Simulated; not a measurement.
**CaTiO3 (model cell, started as cubic perovskite with Ti in the octahedra): a soft mode frozen in**

Aim: this structure of CaTiO3 (model cell, started as cubic perovskite with Ti in the octahedra) is to be tested for unstable modes, and one is followed downhill.

Main program and level: unnamed code; DFT PBEsol, scalar-relativistic, plane waves, PAW; PAW set soft_1.

This is a report of a sequence of runs, with most program output left out.

## 1. The structure

Symmetry: Pm-3m, No. 221, cubic system. Conventional cell: a = 3.841 Å, b = 3.841 Å, c = 3.841 Å, α = 90.00°, β = 90.00°, γ = 90.00°. Ca has 12 O at 2.72 Å nearest. Ti has 6 O at 1.92 Å nearest. O has 2 Ti at 1.92 Å and 4 Ca at 2.72 Å nearest. Farther neighbours and most contacts between anions are not listed.

## 2. The dispersion

The cell comes from relaxations at this level that are not shown. Stability and thermal properties need the whole zone. Linear response on a 4×4×4 q mesh gives force constants as far as a supercell of that size would, and the tensors from the zone-centre run are typed in so that the long-range dipole term is interpolated apart.

File input.yaml:

```yaml
crystal:
  lattice:
    - [3.8414739575, 0.0, 0.0]
    - [0.0, 3.8414739575, 0.0]
    - [0.0, 0.0, 3.8414739575]
  atoms:
    - { symbol: Ca, position: [0.0, 0.0, 0.0] }
    - { symbol: Ti, position: [0.5, 0.5, 0.5] }
    - { symbol: O, position: [0.5, 0.5, 0.0] }
    - { symbol: O, position: [0.5, 0.0, 0.5] }
    - { symbol: O, position: [0.0, 0.5, 0.5] }
kpoints:
  mp_grid: { grid: [8, 8, 8] }
hamiltonian:
  xc: pbesol
  pseudopotentials: { kind: paw, paw: { folder: soft_1 }, xc_functional: pbe }
scf:
  occupations: { method: fixed }
output:
  eigenvalues: true
phonons:
  method: dfpt
  qmesh: [4, 4, 4]
  temperatures: { t_max: 1000, t_step: 50 }
  qpath:
    path:
      - [[0.0, 0.0, 0.0], [0.0, 0.5, 0.0], [0.5, 0.5, 0.0], [0.0, 0.0, 0.0], [0.5, 0.5, 0.5], [0.0, 0.5, 0.0]]
      - [[0.5, 0.5, 0.5], [0.5, 0.5, 0.0]]
    npoints: 10
  non_analytic_term:
    high_frequency_dielectric_tensor: [[6.2775, 0.0, 0.0], [0.0, 6.2775, 0.0], [0.0, 0.0, 6.2775]]
    born_effective_charges:
      - { species: Ca, tensor: [[2.5789, 0.0, 0.0], [0.0, 2.5789, 0.0], [0.0, 0.0, 2.5789]] }
      - { species: Ti, tensor: [[7.2581, 0.0, 0.0], [0.0, 7.2581, 0.0], [0.0, 0.0, 7.2581]] }
      - { species: O, tensor: [[-2.0228, 0.0, 0.0], [0.0, -2.0228, 0.0], [0.0, 0.0, -5.7914]] }
      - { species: O, tensor: [[-2.0228, 0.0, 0.0], [0.0, -5.7914, 0.0], [0.0, 0.0, -2.0228]] }
      - { species: O, tensor: [[-5.7914, 0.0, 0.0], [0.0, -2.0228, 0.0], [0.0, 0.0, -2.0228]] }
    source: "zone-centre run at this cell"
```

Run with:

```bash
dft run input.yaml --threads 8 --pin off --max-ram 16384MiB --backend cpu --events-out ev --progress --plain --runs-dir out
```

The job ended after 6.2 min (8 threads of Intel Xeon at 2.70GHz, shared host; peak memory 2.1 GiB).

This step gave:

| Property | Result |
| --- | --- |
| gap on the k-mesh | 1.894 eV |
| volume per atom | 11.34 Å³ |
| sum-rule residual before enforcement | 1.94e-4 eV/Å² |
| lowest frequency on the path | -208.2 cm⁻¹ |
| point group | m-3m |
| highest frequency on the path or at a solved wavevector | 888.6 cm⁻¹ |
| highest optical mode at the zone centre (no LO-TO term) | 586.3 cm⁻¹ |
| lowest optical zone-centre mode | -142.0 cm⁻¹ |
| lowest mode on the q mesh (acoustic modes at Γ apart) | -208.2 cm⁻¹ |

Frequencies (cm⁻¹) solved at each irreducible wavevector; negative means imaginary. Frequencies by wavevector, by row:

```
q in reciprocal lattice units  star  mode 1  mode 2  mode 3  mode 4  mode 13  mode 14  mode 15
                        0 0 0     1    -142    -142    -142       0    586.3    586.3    586.3
                     0 0 0.25     6   -95.3   -95.3    76.5    76.5    576.5    576.5    825.6
                     0 0 -0.5     3    42.8    42.8    84.8    84.8    564.9    564.9    809.9
                  0 0.25 0.25    12   -94.8   -44.9    50.5   102.8    566.4    590.8      846
                  0 0.25 -0.5    12  -100.5    53.6    61.2    68.5    554.4    582.4    841.3
                  0 -0.5 -0.5     3  -197.2    18.6    18.6    75.8    541.6    573.8    853.4
               0.25 0.25 0.25     8   -79.9   -79.9   -68.9    74.7    578.8    578.8    865.1
               0.25 0.25 -0.5    12    -121     -86   -59.1      68    565.4      572    865.9
               0.25 -0.5 -0.5     6  -202.7  -107.9  -107.9    86.4    554.7    560.1    876.2
               -0.5 -0.5 -0.5     1  -208.2  -208.2  -208.2    94.9    544.9    544.9    888.6
```

Interpolated from a 4×4×4 q mesh, with the LO-TO term (at Γ the limit along the path; where Γ stands inside the path, tables give the limit on arrival). The phonon branches at the labelled points (cm⁻¹):

```
    point  branch 1  branch 2  branch 3  branch 4  branch 12  branch 13  branch 14  branch 15
        Γ      -142      -142         0         0        429        586        586        830
  halfway       -95       -95        76        76        472        576        576        826
        X        43        43        85        85        529        565        565        810
  halfway      -100        54        61        68        516        554        582        841
        M      -197        19        19        76        495        542        574        853
  halfway       -95       -45        50       103        469        566        591        846
        Γ      -142      -142         0         0        429        586        586        830
  halfway       -80       -80       -69        75        465        579        579        865
        R      -208      -208      -208        95        446        545        545        889
  halfway      -121       -86       -59        68        501        565        572        866
        X        43        43        85        85        529        565        565        810
jump to R      -208      -208      -208        95        446        545        545        889
  halfway      -203      -108      -108        86        477        555        560        876
        M      -197        19        19        76        495        542        574        853
```

Symmetry leaves 10 wavevectors to solve. The lowest mode among them, the acoustic zeros apart, lies at q = (-0.5, -0.5, -0.5) and is imaginary, 208.2i cm⁻¹, so the energy falls along it.

## 3. The mode frozen in, largest atomic shift 0 Å

The mode followed lies at q = (0.25, -0.5, -0.5) with frequency 202.7i cm⁻¹, one of the unstable modes though not the softest. At small amplitude the distorted cell has space group no. 140 by a symmetry search on the positions. The undistorted cell that holds it gives the zero of energy on the same k mesh.

System of this step: CaTiO3 (model cell, started as cubic perovskite with Ti in the octahedra). Symmetry: Pm-3m, No. 221, cubic system. The conventional cell has a = 3.841 Å, b = 3.841 Å, c = 3.841 Å, α = 90.00°, β = 90.00°, γ = 90.00°. Ca has 12 O at 2.72 Å nearest. Nearest to Ti lie 6 O at 1.92 Å. O has 2 Ti at 1.92 Å and 4 Ca at 2.72 Å nearest. O has 2 Ti at 1.92 Å and 4 Ca at 2.72 Å nearest. Farther neighbours and most contacts between anions are not listed.

File input.yaml:

```yaml
crystal:
  lattice:
    - [0.0, -3.8414739575, -3.8414739575]
    - [0.0, -3.8414739575, 3.8414739575]
    - [-7.6829479151, -3.8414739575, 0.0]
  atoms:
    - { symbol: Ca, position: [0.0, 0.0, 0.0] }
    - { symbol: Ca, position: [0.5, 0.5, 0.0] }
    - { symbol: Ca, position: [0.75, 0.75, 0.5] }
    - { symbol: Ca, position: [0.25, 0.25, 0.5] }
    - { symbol: Ti, position: [0.375, 0.875, 0.25] }
    - { symbol: Ti, position: [0.875, 0.375, 0.25] }
    - { symbol: Ti, position: [0.125, 0.625, 0.75] }
    - { symbol: Ti, position: [0.625, 0.125, 0.75] }
    - { symbol: O, position: [0.125, 0.125, 0.25] }
    - { symbol: O, position: [0.625, 0.625, 0.25] }
    - { symbol: O, position: [0.875, 0.875, 0.75] }
    - { symbol: O, position: [0.375, 0.375, 0.75] }
    - { symbol: O, position: [0.625, 0.125, 0.25] }
    - { symbol: O, position: [0.125, 0.625, 0.25] }
    - { symbol: O, position: [0.375, 0.875, 0.75] }
    - { symbol: O, position: [0.875, 0.375, 0.75] }
    - { symbol: O, position: [0.25, 0.75, 0.5] }
    - { symbol: O, position: [0.75, 0.25, 0.5] }
    - { symbol: O, position: [0.0, 0.5, 1.0] }
    - { symbol: O, position: [0.5, 0.0, 1.0] }
kpoints:
  mp_grid: { grid: [6, 6, 6] }
hamiltonian:
  xc: pbesol
  pseudopotentials: { kind: paw, paw: { folder: soft_1 }, xc_functional: pbe }
scf:
  occupations: { method: gaussian, width: 0.02 }
output:
  forces: true
  stress: true
  eigenvalues: true
```

It took 12 s on 8 threads; peak memory 1.5 GiB; 86 s of CPU time.

This step gave:

```yaml
pressure: -0.004520 GPa
energy_from_the_undistorted_cell: 0 meV/atom
```

At this level the gap is 1.89 eV on the k-mesh of the self-consistent run, which can miss the band edges.

## 4. The mode frozen in, largest atomic shift 0.45 Å

The atoms are moved along the unstable eigenvector, the largest shift by 0.45 Å, with the cell fixed.

input.yaml, as its differences from that of step 3:

```diff
@@ -14,10 +14,10 @@
     - { symbol: Ti, position: [0.625, 0.125, 0.75] }
-    - { symbol: O, position: [0.125, 0.125, 0.25] }
-    - { symbol: O, position: [0.625, 0.625, 0.25] }
-    - { symbol: O, position: [0.875, 0.875, 0.75] }
-    - { symbol: O, position: [0.375, 0.375, 0.75] }
-    - { symbol: O, position: [0.625, 0.125, 0.25] }
-    - { symbol: O, position: [0.125, 0.625, 0.25] }
-    - { symbol: O, position: [0.375, 0.875, 0.75] }
-    - { symbol: O, position: [0.875, 0.375, 0.75] }
+    - { symbol: O, position: [0.1835712678, 0.1835712678, 0.25] }
+    - { symbol: O, position: [0.5664287322, 0.5664287322, 0.25] }
+    - { symbol: O, position: [0.8164287322, 0.8164287322, 0.75] }
+    - { symbol: O, position: [0.4335712678, 0.4335712678, 0.75] }
+    - { symbol: O, position: [0.6835712678, 0.0664287322, 0.25] }
+    - { symbol: O, position: [0.0664287322, 0.6835712678, 0.25] }
+    - { symbol: O, position: [0.3164287322, 0.9335712678, 0.75] }
+    - { symbol: O, position: [0.9335712678, 0.3164287322, 0.75] }
     - { symbol: O, position: [0.25, 0.75, 0.5] }
```

It took 11 s on 8 threads; peak memory 1.5 GiB.

Numbers from this step:

* pressure: -3.739 GPa
* gap on the k-mesh: 2.071 eV
* energy from the undistorted cell: -40.98 meV/atom

The energy, extrapolated to zero smearing, is -40.98 meV/atom against the undistorted cell.

The run ends at a pressure of -3.74 GPa, with forces up to 0.099 eV/Å.

## 5. Energy along the mode, all amplitudes (two of the runs are shown above)

An imaginary frequency means negative curvature, so the energy should fall and then rise again as anharmonic terms take over.

Numbers from this step:

```
depth at the lowest point sampled  : 40.98 meV/atom
largest atomic shift at that point : 0.45 Å
```

Table of energy from the parent by largest atomic shift:

```
largest atomic shift (Å)  energy from the parent (meV/atom)
                   0.000                                  0
                   0.040                             -0.769
                   0.080                              -3.03
                   0.140                              -8.86
                   0.220                              -19.8
                   0.320                              -33.9
                   0.450                              -41.0
                   0.600                              -8.59
```

Displacement at unit largest shift by atom:

```
atom  x (Å)  y (Å)  z (Å)  size
 Ca1   0.00   0.00   0.00  0.00
 Ca2   0.00   0.00   0.00  0.00
 Ca3   0.00   0.00   0.00  0.00
 Ca4   0.00   0.00   0.00  0.00
 Ti5   0.00   0.00   0.00  0.00
 Ti6   0.00   0.00   0.00  0.00
 Ti7   0.00   0.00   0.00  0.00
 Ti8   0.00   0.00   0.00  0.00
  O9   0.00  -1.00   0.00  1.00
 O10   0.00   1.00   0.00  1.00
 O11   0.00   1.00   0.00  1.00
 O12   0.00  -1.00   0.00  1.00
 O13   0.00   0.00  -1.00  1.00
 O14   0.00   0.00   1.00  1.00
 O15   0.00   0.00   1.00  1.00
 O16   0.00   0.00  -1.00  1.00
 O17   0.00   0.00   0.00  0.00
 O18   0.00   0.00   0.00  0.00
 O19   0.00   0.00   0.00  0.00
 O20   0.00   0.00   0.00  0.00
```

The lowest of the steps tried is at 0.45 Å, 41.0 meV/atom below the parent; the bottom of the well need not coincide with a step.

## 6. Relaxing from the distorted cell

Starting from the lowest point found, all atoms and the cell are let go, so that strain and other modes of the same symmetry can join in.

input.yaml, as its differences from that of step 4:

```diff
@@ -32,3 +32,3 @@
 scf:
-  occupations: { method: gaussian, width: 0.02 }
+  occupations: { method: fixed }
 output:
@@ -37 +37,6 @@
   eigenvalues: true
+relax:
+  adjacent_minimum: "off"
+  f_tol: 0.002
+  max_steps: 120
+  cell: { stress_tol: 0.03 }
```

Wall time 89 s (8 threads); peak memory 1.6 GiB; 11 min of CPU time.

The steps of the relaxation:

```
step  energy less that of the first step (eV)  largest force component (eV/Å)  pressure (GPa)  volume (Å³)
   1                                   0.0000                          0.0974           -3.74       226.75
   2                                  -0.1183                          0.0638           -0.45       222.32
   3                                  -0.1477                          0.0218            0.37       221.03
   4                                  -0.1481                          0.0027            0.04       221.44
   5                                  -0.1480                          0.0006           -0.01       221.48
  6*                                  -0.1378                          0.0008           -0.09       221.48
   7                                  -0.1382                          0.0002            0.00       221.35
  8*                                  -0.1379                          0.0002            0.00       221.35
```

Relaxation steps marked * repeat the geometry before them on a plane-wave basis chosen anew for their cell, so energy and pressure can jump there.

The run keeps the 16 symmetry operations that it works with, so distortions that break them were not tested.

```
conventional cell, symmetrised  before   after  change
                         a (Å)   5.433   5.340  -1.7 %
                         b (Å)   5.433   5.340  -1.7 %
                         c (Å)  15.366  15.525  +1.0 %
              volume (Å³/atom)   11.34   11.07  -2.4 %
```

The atoms that moved most (Å, as changes of fractional coordinates times the final cell):

```
atom      dx      dy      dz  length
 O10  -0.003   0.011   0.000   0.011
 O11   0.003   0.011   0.000   0.011
 O13  -0.003   0.000  -0.011   0.011
 O14  -0.003   0.000   0.011   0.011
 O16   0.003   0.000  -0.011   0.011
 O15   0.003   0.000   0.011   0.011
 O12   0.003  -0.011   0.000   0.011
  O9  -0.003  -0.011   0.000   0.011
```

Numbers from this step:

- pressure: -0.001969 GPa
- gap on the k-mesh: 2.128 eV
- volume per atom: 11.07 Å³

The distorted start has space group I4/mcm; the relaxation ends in I4/mcm.

## 7. The new phase in its own primitive cell

The relaxed structure is symmetrised, reduced to its primitive cell and relaxed tightly, as its phonons need.

File input.yaml:

```yaml
crystal:
  lattice:
    - [-2.6699966897, 2.6699966897, 7.7625289561]
    - [2.6699966897, -2.6699966897, 7.7625289561]
    - [2.6699966897, 2.6699966897, -7.7625289561]
  atoms:
    - { symbol: Ca, position: [0.5, 0.0, 0.5] }
    - { symbol: Ca, position: [0.0, 0.5, 0.5] }
    - { symbol: Ca, position: [0.75, 0.25, 0.5] }
    - { symbol: Ca, position: [0.25, 0.75, 0.5] }
    - { symbol: Ti, position: [0.6251832066, 0.6251832066, 0.0] }
    - { symbol: Ti, position: [0.1251832066, 0.1251832066, 0.0] }
    - { symbol: Ti, position: [0.8748167934, 0.8748167934, 0.0] }
    - { symbol: Ti, position: [0.3748167934, 0.3748167934, 0.0] }
    - { symbol: O, position: [0.935220331, 0.435220331, 0.1200123851] }
    - { symbol: O, position: [0.3152079459, 0.8152079459, 0.8799876149] }
    - { symbol: O, position: [0.064779669, 0.564779669, 0.8799876149] }
    - { symbol: O, position: [0.6847920541, 0.1847920541, 0.1200123851] }
    - { symbol: O, position: [0.8152079459, 0.935220331, 0.5] }
    - { symbol: O, position: [0.435220331, 0.3152079459, 0.5] }
    - { symbol: O, position: [0.1847920541, 0.064779669, 0.5] }
    - { symbol: O, position: [0.564779669, 0.6847920541, 0.5] }
    - { symbol: O, position: [0.75, 0.75, 0.0] }
    - { symbol: O, position: [0.25, 0.25, 0.0] }
    - { symbol: O, position: [0.0, 0.0, 0.0] }
    - { symbol: O, position: [0.5, 0.5, 0.0] }
kpoints:
  mp_grid: { grid: [8, 8, 8] }
hamiltonian:
  xc: pbesol
  pseudopotentials: { kind: paw, paw: { folder: soft_1 }, xc_functional: pbe }
scf:
  occupations: { method: fixed }
output:
  forces: true
  stress: true
  eigenvalues: true
relax:
  adjacent_minimum: "off"
  f_tol: 0.001
  max_steps: 60
  cell: { stress_tol: 0.01 }
```

Run time: 48 s. Hardware: 8 threads; peak memory 1.8 GiB; 5.9 min of CPU time.

Little changed from the start: no atom moved by 0.005 Å and no cell edge by 0.1 %.

Numbers from this step:

```
pressure           : -0.002077 GPa
direct gap on mesh : 2.236 eV
```

The largest force component left is 0.15 meV/Å and the pressure is -0.002 GPa, within the tolerances set. The cell now holds 11.07 Å³/atom.

## 8. The phases reached

The phases reached along the modes that were followed are set side by side.

Energies are those of the first relaxation, on the mesh of the frozen mode; space group, volume and gap are those of the last relaxation. Phases, by row:

```
                   mode frozen in  space group  energy from parent (meV/atom)  volume (Å³/atom)  gap on mesh (eV)  lowest zone-centre optical mode (cm⁻¹)  largest shift (Å)
                           parent        Pm-3m                              0             11.34             1.894                                       –                  –
q = (-0.5, -0.5, -0.5), 208i cm⁻¹       I4/mcm                         -51.57             11.05             2.381                                  -105.5              0.459
q = (-0.5, -0.5, -0.5), 208i cm⁻¹         R-3c                         -55.44             11.09             2.353                                    -125              0.383
q = (-0.5, -0.5, -0.5), 208i cm⁻¹         Imma                         -58.46             11.07             2.257                                   -46.7              0.469
q = (0.25, -0.5, -0.5), 203i cm⁻¹       I4/mcm                         -47.87             11.07             2.128                                       –              0.453
```

## 9. Results

```json
{"unstable mode of the parent": "q = (0.25, -0.5, -0.5), 203i cm⁻¹", "depth at the lowest point sampled": "41.0 meV/atom", "largest atomic shift at that point": "0.45 Å", "space group reached (within 0.01 Å)": "I4/mcm", "energy gained over the parent (first relaxation, on the mesh of the frozen mode)": "47.9 meV/atom", "volume per atom, phase reached": "11.1 Å³", "gap on the k-mesh, phase reached": "2.13 eV"}
```

**Reading.** Along this mode the structure falls into I4/mcm, 47.9 meV/atom below the parent. At the parent's cell the well is 40.98 meV/atom deep on the steps tried, with its lowest point at a shift of 0.45 Å. Relaxing atoms and cell changes the gain by +6.89 meV/atom against the lowest step (energies at zero smearing). The modes of the phase reached were not computed on this path. Of the 4 patterns followed to their end from this parent, this one ends 10.6 meV/atom above the lowest, Imma. Each path keeps the symmetry of its pattern, so a lower phase may lie along a pattern not tried. The PAW files were made for PBE and serve the other functionals too. The starting cell was built on a prototype and not taken from a measurement, so the phase need not exist.

[Logs are printed without paths, hosts, clocks, repeated set-up lines and the standing remarks that a program may print on its own settings, such as how far it seeks lower states.]

[Hosts, paths, dates, database ids (printed as entryN), source tags and the programs' standing remarks are cut or masked in the printed files.]
